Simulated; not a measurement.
**Is Ti2W in the C11b ordering a stable metal?**

Question: is the lattice of Ti2W in the C11b ordering stable, and if so, what are its coupling constant and resistivity?

Method: DFT PBE, scalar-relativistic, plane waves, PAW.

Report form: the programs' logs are mostly left out.

The structure was built from a prototype and need not be the compound's stable phase.

## (1) The structure

Symmetry: I4/mmm, No. 139, tetragonal system. The conventional cell has a = 3.241 Å, b = 3.241 Å, c = 9.724 Å, α = 90.00°, β = 90.00°, γ = 90.00°. Nearest to W lie 8 Ti at 2.81 Å. Nearest to Ti lie 4 Ti at 2.81 Å and 4 W at 2.81 Å. Farther neighbours are not listed.

## (2) Quick single point

One cheap point first: pressure, gap and cost.

Input file input.yaml:

```yaml
crystal:
  lattice:
    - [3.24137, 0.0, 0.0]
    - [0.0, 3.24137, 0.0]
    - [1.62069, 1.62069, 4.86206]
  atoms:
    - { symbol: W, position: [0.0, 0.0, 0.0] }
    - { symbol: Ti, position: [0.66666667, 0.66666667, 0.66666667] }
    - { symbol: Ti, position: [0.33333333, 0.33333333, 0.33333333] }
kpoints:
  mp_grid: { grid: [6, 6, 6] }
hamiltonian:
  xc: pbe
scf:
  occupations: { method: gaussian, width: 0.1 }
output:
  forces: true
  stress: true
  eigenvalues: true
```

Command:

```console
$ dft run input.yaml --threads 4 --pin off --max-ram 8192MiB --backend cpu --events-out ev --progress --plain --runs-dir out
```

It took 1.6 s on 4 threads of Intel Xeon Platinum 8488C (Sapphire Rapids), shared host; peak memory 0.43 GiB.

Numbers from this step:

```yaml
pressure: -5.913 GPa
volume_per_atom: 17.03 Å³
metallic_on_mesh: yes
gap_on_the_k_mesh: 0 eV
```

The start is at -5.9 GPa on this mesh and has no gap.

## (3) Rough relaxation

Large forces or a large pressure at the start call for a first relaxation with loose thresholds.

Edit input.yaml of step 2 so:

```diff
@@ -19 +19,6 @@
   eigenvalues: true
+relax:
+  adjacent_minimum: "off"
+  f_tol: 0.05
+  max_steps: 80
+  cell: { stress_tol: 0.5 }
```

Elapsed: 2.9 s, on 4 threads; peak memory 0.45 GiB; 9.7 s of CPU time.

Relaxation path:

```csv
step,energy less that of the first step (eV),largest force component (eV/Å),pressure (GPa),volume (Å³)
1,0.0000,1.4362,-5.91,51.08
2,-0.0371,1.3847,13.24,47.26
3,-0.2122,0.0738,-3.97,51.55
4,-0.2299,0.1080,0.07,49.95
5,-0.2310,0.0019,-0.01,50.08
6*,-0.2308,0.0019,-0.01,50.08
```

Relaxation steps marked * repeat the geometry before them on a plane-wave basis chosen anew for their cell, so energy and pressure can jump there.

Forces are held to the 16 operations that the run works with; a distortion that breaks them can't arise in this run.

```csv
"conventional cell, symmetrised",before,after,change
a (Å),3.241,3.227,-0.4 %
b (Å),3.241,3.227,-0.4 %
c (Å),9.724,9.619,-1.1 %
volume (Å³/atom),17.03,16.69,-2.0 %
```

The atoms that moved most (Å, as changes of fractional coordinates times the final cell):

```csv
atom,dx,dy,dz,length
Ti3,0.000,0.000,-0.128,0.128
Ti2,0.000,0.000,0.128,0.128
```

The relaxed structure:

```xyz
3
Lattice="3.2270 0.0000 0.0000 0.0000 3.2270 0.0000 1.6135 1.6135 4.8096" Properties=species:S:1:pos:R:3 pbc="T T T"
W     0.0000    0.0000    0.0000
Ti    3.2270    3.2270    3.3341
Ti    1.6135    1.6135    1.4755
```

Numbers from this step:

- pressure: -0.007429 GPa
- volume per atom: 16.69 Å³

The largest force is now 0.0019 eV/Å and the largest stress component 0.057 GPa.

## (4) Relaxation

The structure is brought to rest under this functional.

Input file input.yaml:

```yaml
crystal:
  lattice:
    - [3.2269891219, 0.0, -1.6593e-06]
    - [0.0, 3.2269891219, -1.6593e-06]
    - [1.613497034, 1.613497034, 4.8095704106]
  atoms:
    - { symbol: W, position: [0.0, 0.0, 0.0] }
    - { symbol: Ti, position: [0.6533914082, 0.6533914082, 0.6932171836] }
    - { symbol: Ti, position: [0.3466085918, 0.3466085918, 0.3067828164] }
kpoints:
  mp_grid: { grid: [10, 10, 10] }
hamiltonian:
  xc: pbe
scf:
  occupations: { method: gaussian, width: 0.1 }
output:
  forces: true
  stress: true
  eigenvalues: true
  write_density: true
  write_potential: true
  elf: true
  volumetric_format: npy
relax:
  adjacent_minimum: "off"
  f_tol: 0.005
  max_steps: 80
  cell: { stress_tol: 0.05 }
```

Run time: 5 s. Hardware: 4 threads; peak memory 0.52 GiB; 18 s of CPU time.

Little changed from the start: no atom moved by 0.005 Å and no cell edge by 0.1 %.

This step gave:

| Quantity | Value |
| --- | --- |
| pressure | -0.002146 GPa |
| volume per atom | 16.70 Å³ |

Electrostatic potential energy in the ac plane of the conventional cell at fractional y = 0.000, with atoms of W and Ti within 0.2 Å of it. With pseudopotentials it is smooth inside the atoms' cores, unlike the true potential.

Ten even steps from '0' (-42 eV) to '9' (18 eV), each cell a mean:
```
00137999986300
23478999998642
78899999999988
99999999999999
99999999999999
88899999999988
45678999998754
33457999987533
33357999987433
44578999998654
77899999999987
99999999999999
99999999999999
56789999999876
33468999997543
33357999986433
33468999997543
66789999999876
99999999999999
99999999999999
99999999999999
56789999999876
01358999987420
00036899985200
```
Columns run along a (3.2 Å; values clipped at the 3rd and 97th percentile), rows up along c (9.6 Å), edges of the conventional cell, whose origin can differ from the input's. Atoms in or near the plane, at fractional coordinates: W at (0.00, 0.00), Ti at (0.00, 0.35), Ti at (0.00, 0.65).

Valence density in the ac plane of the conventional cell at fractional y = 0.000, with atoms of W and Ti within 0.2 Å of it. It is the smooth field of the valence electrons, not physical close to the nuclei.

Ten even steps from '_' (0.15 × 1e0 e/Å³) to '@' (9.93 × 1e0 e/Å³), each cell a mean:
```
====--..______________::====
::::..__________________..::
____________________________
____________________________
____________________________
____________________________
::::..__________________..::
%%##==..______________..++%%
@@%%==..______________::++%%
==--..__________________::--
____________________________
____________________________
____________________________
..________________________..
**++::________________..--**
@@%%++..______________::**@@
**++::________________..--++
..__________________________
____________________________
____________________________
____________________________
____________________________
==--::..______________..::--
======::______________::====
```
Columns run along a (3.2 Å), rows up along c (9.6 Å), edges of the conventional cell, whose origin can differ from the input's. Atoms in or near the plane, at fractional coordinates: W at (0.00, 0.00), Ti at (0.00, 0.35), Ti at (0.00, 0.65).

ELF in the ac plane of the conventional cell at fractional y = 0.000, with atoms of W and Ti within 0.2 Å of it. It is the smooth field of the valence electrons, not physical close to the nuclei.

Ten even steps from '0' (0.12) to '9' (0.65), each cell a mean:
```
57962246413896
87632467633477
22345666665322
55677655567765
45666655567655
00013566642100
76410245410257
35851034201685
14851145302673
77521367521367
11124667653211
12467665677632
01256666666420
43212567642123
67731256411587
03861034202772
68840135301587
43101356520023
11235566654321
66777655567776
33466665666543
33334567654333
99852356522699
15972145313883
```
Columns run along a (3.2 Å), rows up along c (9.6 Å), edges of the conventional cell, whose origin can differ from the input's. Atoms in or near the plane, at fractional coordinates: W at (0.00, 0.00), Ti at (0.00, 0.35), Ti at (0.00, 0.65).

The largest force is now 1.2e-4 eV/Å and the largest stress component 0.0041 GPa.

## (5) Relaxing tightly for phonons

Phonons are second derivatives about the minimum, so the remaining forces must be small: the thresholds are tightened.

Input file input.yaml:

```yaml
crystal:
  lattice:
    - [3.2264791089, 0.0, -1.659e-06]
    - [0.0, 3.2264791089, -1.659e-06]
    - [1.6132420284, 1.6132420284, 4.8113614333]
  atoms:
    - { symbol: W, position: [0.0, 0.0, 0.0] }
    - { symbol: Ti, position: [0.653535243, 0.653535243, 0.692929514] }
    - { symbol: Ti, position: [0.346464757, 0.346464757, 0.307070486] }
kpoints:
  mp_grid: { grid: [10, 10, 10] }
hamiltonian:
  xc: pbe
scf:
  occupations: { method: methfessel_paxton, width: 0.2 }
output:
  forces: true
  stress: true
  eigenvalues: true
relax:
  adjacent_minimum: "off"
  f_tol: 0.001
  max_steps: 60
  cell: { stress_tol: 0.01 }
```

Run time: 4.8 s. Hardware: 4 threads; peak memory 0.52 GiB; 17 s of CPU time.

The steps of the relaxation:

```csv
step,energy less that of the first step (eV),largest force component (eV/Å),pressure (GPa),volume (Å³)
1,0.0000,0.0115,-0.04,50.09
2,0.0000,0.0129,0.03,50.08
3,0.0000,0.0002,0.00,50.08
4,0.0000,0.0002,0.00,50.08
```

The log counts 1 steps on a newly chosen plane-wave basis, not all of them marked here; energy and pressure can jump at such steps.

```csv
"conventional cell, symmetrised",before,after,change
a (Å),3.226,3.228,+0.0 %
b (Å),3.226,3.228,+0.0 %
c (Å),9.623,9.613,-0.1 %
volume (Å³/atom),16.70,16.69,-0.0 %
```

The relaxed structure:

```
W Ti
1.0
     3.22789    0.00000    0.00000
     0.00000    3.22789    0.00000
     1.61395    1.61395    4.80648
W Ti
1 2
Direct
  0.00000 0.00000 0.00000
  0.65347 0.65347 0.69306
  0.34653 0.34653 0.30694
```

This step gave:

```yaml
pressure: -2.72e-4 GPa
volume_per_atom: 16.69 Å³
```

The largest force is now 2.2e-4 eV/Å and the largest stress component 0.0021 GPa, small enough for phonons.

## (6) Phonons by linear response: q 2×2×2, k 6×6×6

Couplings are defined for a stable lattice alone, so phonons come first.

Input file input.yaml:

```yaml
crystal:
  lattice:
    - [3.2278876084, 0.0, -1.6597e-06]
    - [0.0, 3.2278876084, -1.6597e-06]
    - [1.6139462756, 1.6139462756, 4.8064777619]
  atoms:
    - { symbol: W, position: [0.0, 0.0, 0.0] }
    - { symbol: Ti, position: [0.6534701687, 0.6534701687, 0.6930596626] }
    - { symbol: Ti, position: [0.3465298313, 0.3465298313, 0.3069403374] }
kpoints:
  mp_grid: { grid: [6, 6, 6] }
hamiltonian:
  xc: pbe
scf:
  occupations: { method: methfessel_paxton, width: 0.2 }
output:
  eigenvalues: true
phonons:
  method: dfpt
  qmesh: [2, 2, 2]
  temperatures: { t_max: 1000, t_step: 50 }
  qpath:
    path:
      - [[0.0, 0.0, 0.0], [0.5, 0.5, 0.5], [0.5, 0.5, 0.75], [0.5, 0.0, 0.5], [0.0, 0.0, 0.0], [0.0, 0.0, 0.5], [0.44362421, 0.0, 0.7218121]]
      - [[0.55637579, 0.0, 0.2781879], [0.0, 0.0, 0.0]]
      - [[0.5, 0.5, 0.5], [0.55637579, 0.44362421, 0.5]]
      - [[0.44362421, 0.44362421, 0.94362421], [0.0, 0.0, 0.5]]
    npoints: 10
```

The job ended after 35 s (4 threads; peak memory 0.83 GiB).

This step gave:

```yaml
share_of_imaginary_modes_in_the_plain_interpolation_between_solved_wavevectors: 0.0409
highest_frequency_solved_or_plainly_interpolated: 272.4 cm⁻¹
```

Solved on the 2×2×2 mesh alone; all other wavevectors are interpolated. The phonon branches at the labelled points (cm⁻¹):

```csv
point,branch 1,branch 2,branch 3,branch 4,branch 5,branch 6,branch 7,branch 8,branch 9
Γ,0,0,0,166,168,168,191,191,272
halfway,56,96,110,152,153,166,180,188,242
X,-64,32,118,122,139,152,154,194,229
halfway,-40,38,106,123,131,156,157,190,231
P,44,68,68,126,126,158,158,186,233
halfway,2,112,124,136,151,158,172,190,226
N,-34,120,120,153,157,167,206,213,219
halfway,48,64,98,150,162,174,196,202,248
Γ,0,0,0,166,168,168,191,191,272
halfway,25,25,60,127,127,171,214,214,252
M,65,65,75,75,85,197,212,224,224
halfway,44,86,89,116,137,190,204,207,227
S,-46,115,120,159,160,170,199,211,220
jump to S0,-46,115,120,159,160,170,199,211,220
halfway,51,66,107,145,176,176,192,198,247
Γ,0,0,0,166,168,168,191,191,272
jump to X,-64,32,118,122,139,152,154,194,229
halfway,-61,32,118,123,140,152,155,194,228
R,-54,36,118,124,142,155,155,193,227
jump to G,-54,36,118,124,142,155,155,193,227
halfway,3,97,103,117,148,190,200,205,210
M,65,65,75,75,85,197,212,224,224
```

Lowest modes at the softest wavevector of the mesh. The modes at q = (0.500, 0.500, 0.500) (shares of kinetic energy by element, %) (negative means imaginary):

```csv
mode,frequency (cm⁻¹),W %,Ti %
1,-63.5,0,100
2,31.7,92,8
3,117.6,57,43
4,122.2,76,24
5,139.1,0,100
6,151.7,43,57
```

Displacements in mode 1 (-63.5 cm⁻¹), the largest set to 1, in the home cell:
```
W1   0.00  0.00  0.00
Ti2 -1.00  1.00  0.00
Ti3 -1.00  1.00  0.00
```

Displacements in mode 4 (122.2 cm⁻¹), the largest set to 1, in the home cell:
```
W1  -1.00  1.00  0.00
Ti2 -0.77  0.77  0.00
Ti3  0.77 -0.77  0.00
```

Among the solved wavevectors the lowest mode, translations apart, is -63.5 cm⁻¹, imaginary.

## (7) Phonons by linear response: q 2×2×2, k 8×8×8

An imaginary mode on so few k-points may come from the sampling, so the phonons are repeated with another k mesh.

Edit input.yaml of step 6 so:

```diff
@@ -10,3 +10,3 @@
 kpoints:
-  mp_grid: { grid: [6, 6, 6] }
+  mp_grid: { grid: [8, 8, 8] }
 hamiltonian:
```

It took 73 s on 4 threads; peak memory 1.2 GiB; 4.6 min of CPU time.

Numbers from this step:

```
zero point energy                                                              : 0.08298 eV/cell
share of imaginary modes in the plain interpolation between solved wavevectors : 6.00e-4
highest frequency, solved or plainly interpolated                              : 261.5 cm⁻¹
Debye temperature (second moment)                                              : 295 K
```

Solved on the 2×2×2 mesh alone; all other wavevectors are interpolated. The phonon branches at the labelled points (cm⁻¹):

```csv
point,branch 1,branch 2,branch 3,branch 4,branch 5,branch 6,branch 7,branch 8,branch 9
Γ,0,0,0,159,175,175,183,183,262
halfway,64,99,116,158,163,166,182,185,238
X,59,60,121,121,125,156,169,213,232
halfway,60,70,112,122,124,160,168,212,233
P,61,91,91,123,123,165,165,211,234
halfway,44,120,124,143,158,161,179,197,226
N,32,117,126,156,156,171,206,215,218
halfway,58,65,103,147,164,170,198,201,242
Γ,0,0,0,159,175,175,183,183,262
halfway,21,21,64,127,127,170,211,211,245
M,60,60,75,75,90,203,207,222,222
halfway,55,86,87,118,136,196,203,205,226
S,-13,117,121,162,162,173,198,211,220
jump to S0,-13,117,121,162,162,173,198,211,220
halfway,61,68,113,141,172,180,189,201,241
Γ,0,0,0,159,175,175,183,183,262
jump to X,59,60,121,121,125,156,169,213,232
halfway,54,67,121,122,126,157,169,213,232
R,49,77,121,124,128,159,169,212,230
jump to G,49,77,121,124,128,159,169,212,230
halfway,44,97,106,128,141,197,202,205,208
M,60,60,75,75,90,203,207,222,222
```

Lowest modes at the softest wavevector of the mesh. The modes at q = (0.500, 0.000, 0.000) (shares of kinetic energy by element, %):

```csv
mode,frequency (cm⁻¹),W %,Ti %
1,31.9,93,7
2,117.2,99,1
3,126.0,88,12
4,155.9,0,100
5,156.0,0,100
6,170.8,8,92
```

Displacements in mode 1 (31.9 cm⁻¹), the largest set to 1, in the home cell:
```
W1  -0.08  0.00  1.00
Ti2 -0.33  0.00  0.21
Ti3  0.33  0.00 -0.21
```

Displacements in mode 4 (155.9 cm⁻¹), the largest set to 1, in the home cell:
```
W1  0.00 0.00 0.00
Ti2 0.24 0.00 1.00
Ti3 0.24 0.00 1.00
```

Phonopy on the run's constants, 19x19x11 mesh, Gaussian sigma 2.2 cm⁻¹. The modes by wavenumber; read off at these points; values in 1/cm⁻¹/cell:

```csv
wavenumber (cm⁻¹),Ti,W
-20.0,0,0
-10.0,4.0e-5,2.6e-4
0.0,6.4e-5,2.1e-4
10.0,2.1e-4,0.00101
20.0,7.6e-4,0.00320
30.0,0.00209,0.0107
40.0,0.00370,0.0206
50.0,0.00570,0.0313
53.5,0.0072,0.0406
60.0,0.00396,0.0239
70.0,0.00271,0.00629
80.0,0.00528,0.0126
90.0,0.00546,0.0135
100.0,0.00840,0.0163
110.0,0.0127,0.0289
120.0,0.0193,0.0474
125.6,0.0221,0.0588
130.0,0.0213,0.0303
140.0,0.0251,0.00306
150.0,0.0436,0.00388
160.0,0.0751,0.0106
167.4,0.0751,0.0104
170.0,0.0683,0.00873
180.0,0.0414,0.00399
190.0,0.0462,0.00354
195.8,0.0652,0.00392
200.0,0.0564,0.00303
210.0,0.0518,0.00279
220.0,0.0387,0.00363
230.0,0.0449,0.00179
240.0,0.0109,2.9e-4
250.0,0.00536,5.9e-5
260.0,0.00141,1.7e-6
270.0,0,0
```

No LO-TO term; unit eigenvectors of the mass-weighted matrix. Modes at Γ, with each element's share of the kinetic energy:

```csv
mode,frequency (cm⁻¹),symmetry,W %,Ti %
1,0.0,unnamed,66,34
2,0.0,unnamed,66,34
3,0.0,unnamed,66,34
4,159.4,A2u,34,66
5,174.6,Eg,0,100
6,174.6,Eg,0,100
7,183.4,Eu,34,66
8,183.4,Eu,34,66
9,261.5,A1g,0,100
```

Displacements in mode 4 (159.4 cm⁻¹), the largest set to 1:
```
W1   0.00  0.00  0.52
Ti2  0.00  0.00 -1.00
Ti3  0.00  0.00 -1.00
```

Displacements in mode 9 (261.5 cm⁻¹), the largest set to 1:
```
W1   0.00  0.00  0.00
Ti2  0.00  0.00 -1.00
Ti3  0.00  0.00  1.00
```

Among the solved wavevectors the lowest mode, translations apart, is 31.9 cm⁻¹, so these are real on this k mesh.

For the lowest on path, step 6 gave -63.5 cm⁻¹; this run, with k-mesh 8×8×8, gives -12.8 cm⁻¹.

## (8) Resistivity: q 2×2×2, k 8×8×8, scattering 12×12×12

Phonons, couplings and the Boltzmann equation in one run.

Edit input.yaml of step 7 so:

```diff
@@ -28 +28,4 @@
     npoints: 10
+  electrical_resistivity:
+    mesh: [12, 12, 12]
+    temperatures: [20.0, 50.0, 77.0, 100.0, 150.0, 200.0, 300.0, 400.0, 600.0, 800.0]
```

The job ended after 87 s (4 threads; peak memory 1.2 GiB).

The run ended with an error.

The program's message: “electrical resistivity: the mode of lowest frequency at the wavevector [0.0000, 0.4167, -0.3333] is imaginary, -9.31 cm⁻¹ (written negative): every mode at the wavevectors of the force constants' own …”

The run stops because a mode is imaginary on the scattering mesh, where no scattering rate is defined; denser k meshes, other smearings and, between solved wavevectors, finer q meshes show whether the instability is real.

## (9) What came out

* phonon run of the rows without a label of their own: PBE, q 2×2×2, k 8×8×8
* softest mode on the q mesh: 31.9 cm⁻¹ at q = (0.5, 0, 0)
* highest frequency, solved or plainly interpolated: 262 cm⁻¹

**Reading.** The two phonon runs disagree on stability; they share the q mesh, so the k mesh decides it. Spin–orbit coupling, left out here, matters for W. The phonon runs are not spin-polarised. The structure was built by hand as an ordered model, and its stability against other phases was not tested.

[Logs are printed without paths, hosts, clocks, repeated set-up lines and the standing remarks that a program may print on its own settings, such as how far it seeks lower states.]

[Hosts, paths, dates, database ids (printed as entryN), source tags and the programs' standing remarks are cut or masked in the printed files.]
